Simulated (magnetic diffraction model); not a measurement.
# Which magnetic order? HoEr2TaO7

Space group C222_1 (no. 20), a = 7.4250 Å, b = 10.3510 Å, c = 7.4200 Å.

| site | atom | x | y | z |
| --- | --- | --- | --- | --- |
| 4a | Ta | 0.9979 | 0 | 0 |
| 8c | Er | 0.2384 | 0.7700 | 0.2601 |
| 4a | Ho | 0.4714 | 0 | 0 |
| 8c | O | 0.2074 | 0.1172 | 0.0249 |
| 8c | O | 0.8233 | 0.8647 | 0.9496 |
| 4b | O | 1/2 | 0.8668 | 1/4 |
| 4b | O | 1/2 | 0.8538 | 3/4 |
| 4b | O | 1/2 | 0.4253 | 1/4 |

This is a made-up structure (elements placed in a structure type, unrelaxed), so the numbers test the method and describe no known phase.

Only Er and Ho are taken to order (form factors of Er3+ and Ho3+); orders and moment sizes are assumed, and not adapted to the symmetry. Radiation: neutrons of λ = 2.0775 Å, 3° to 40°; isotropic B of 0.47 Å² (Ta), 0.41 Å² (Er), 0.36 Å² (Ho) and 0.76 Å² (O). Simulated constant-wavelength pattern: nuclear and magnetic terms add, the magnetic one as |2.695 fm × Σ f S⊥ exp(2πi Q·r) exp(−B s²)|², summed over all Q at one angle with the factor 1/(sin²θ cos θ). For collinear order S is the moment m, which repeats by lattice and centring translations R with the sign exp(−2πi k·R). Free-ion form factors, Sears's scattering lengths of 1992, no absorption; a label names one of the reflections at its angle. The strongest nuclear line in the range is 100, and lines under 0.2 are left out.

Above the ordering temperature:

| 2θ (°) | index | I |
| --- | --- | --- |
| 19.83 | (1 1 0) | 33.9 |
| 23.16 | (0 2 0) | 1.1 |
| 25.64 | (1 1 1) | 88.8 |
| 28.33 | (0 2 1) | 27.9 |
| 32.50 | (2 0 0) | 0.3 |
| 32.52 | (0 0 2) | 5.7 |
| 36.46 | (2 0 1) | 56.9 |
| 38.38 | (1 1 2) | 100.0 |
| 38.78 | (1 3 0) | 16.4 |

Below it (cell unchanged):

```
2θ (°)       I
 19.83  1825.9
 23.16  1009.6
 25.64   160.4
 28.33   223.8
 32.50   590.1
 32.52     5.7
 36.46   115.6
 38.38   382.5
 38.78   520.1
```

**Question.** Find the propagation vector, then choose among these models:
A. collinear moments along [001], 8.5 μB on Er and 7.5 μB on Ho; signs + at (0.2384, 0.7700, 0.2601), + at (0.7616, 0.2300, 0.7601), + at (0.2384, 0.2300, 0.7399), + at (0.7616, 0.7700, 0.2399), + at (0.4714, 0, 0), + at (0.5286, 0, 1/2)
B. collinear moments along [010], 8.5 μB on Er and 7.5 μB on Ho; signs + at (0.2384, 0.7700, 0.2601), − at (0.7616, 0.2300, 0.7601), − at (0.2384, 0.2300, 0.7399), + at (0.7616, 0.7700, 0.2399), + at (0.4714, 0, 0), + at (0.5286, 0, 1/2)
C. collinear moments along [001], 8.5 μB on Er and 7.5 μB on Ho; signs + at (0.2384, 0.7700, 0.2601), − at (0.7616, 0.2300, 0.7601), − at (0.2384, 0.2300, 0.7399), + at (0.7616, 0.7700, 0.2399), + at (0.4714, 0, 0), + at (0.5286, 0, 1/2)
D. collinear moments along [010], 8.5 μB on Er and 7.5 μB on Ho; signs + at (0.2384, 0.7700, 0.2601), + at (0.7616, 0.2300, 0.7601), + at (0.2384, 0.2300, 0.7399), + at (0.7616, 0.7700, 0.2399), + at (0.4714, 0, 0), + at (0.5286, 0, 1/2)

No line moves, and magnetic intensity falls on nuclear lines such as the one at 19.83°, so the magnetic cell equals the chemical primitive cell: k = 0.

Magnetic intensity, observed (below minus above) and for each model:

| 2θ (°) | index | observed | A | B | C | D |
| --- | --- | --- | --- | --- | --- | --- |
| 16.09 | (0 0 1) | <0.2 | <0.2 | 7612.6 | <0.2 | <0.2 |
| 19.83 | (1 1 0) | 1792.0 | 1792.0 | 1269.0 | 1922.0 | 1183.2 |
| 23.16 | (0 2 0) | 1008.5 | 1008.5 | <0.2 | 922.5 | <0.2 |
| 28.33 | (0 2 1) | 195.9 | 195.9 | 1445.5 | 2971.2 | 95.3 |
| 32.52 | (0 0 2) | <0.2 | <0.2 | 339.4 | <0.2 | 538.1 |
| 36.46 | (2 0 1) | 58.7 | 58.7 | 2744.0 | 2194.6 | 73.4 |
| 38.38 | (1 1 2) | 282.5 | 282.5 | 852.6 | 258.0 | 933.6 |
| 38.78 | (1 3 0) | 503.8 | 503.8 | 81.2 | 457.5 | 89.5 |

Model A matches.

The absence at (0 0 1) is telling: the sublattices cancel there.

The structure used: k = (0 0 0), collinear moments along [001], 8.5 μB on Er and 7.5 μB on Ho; signs + at (0.2384, 0.7700, 0.2601), + at (0.7616, 0.2300, 0.7601), + at (0.2384, 0.2300, 0.7399), + at (0.7616, 0.7700, 0.2399), + at (0.4714, 0, 0), + at (0.5286, 0, 1/2).

[Logs are printed without paths, hosts, clocks, repeated set-up lines and the standing remarks that a program may print on its own settings, such as how far it seeks lower states.]
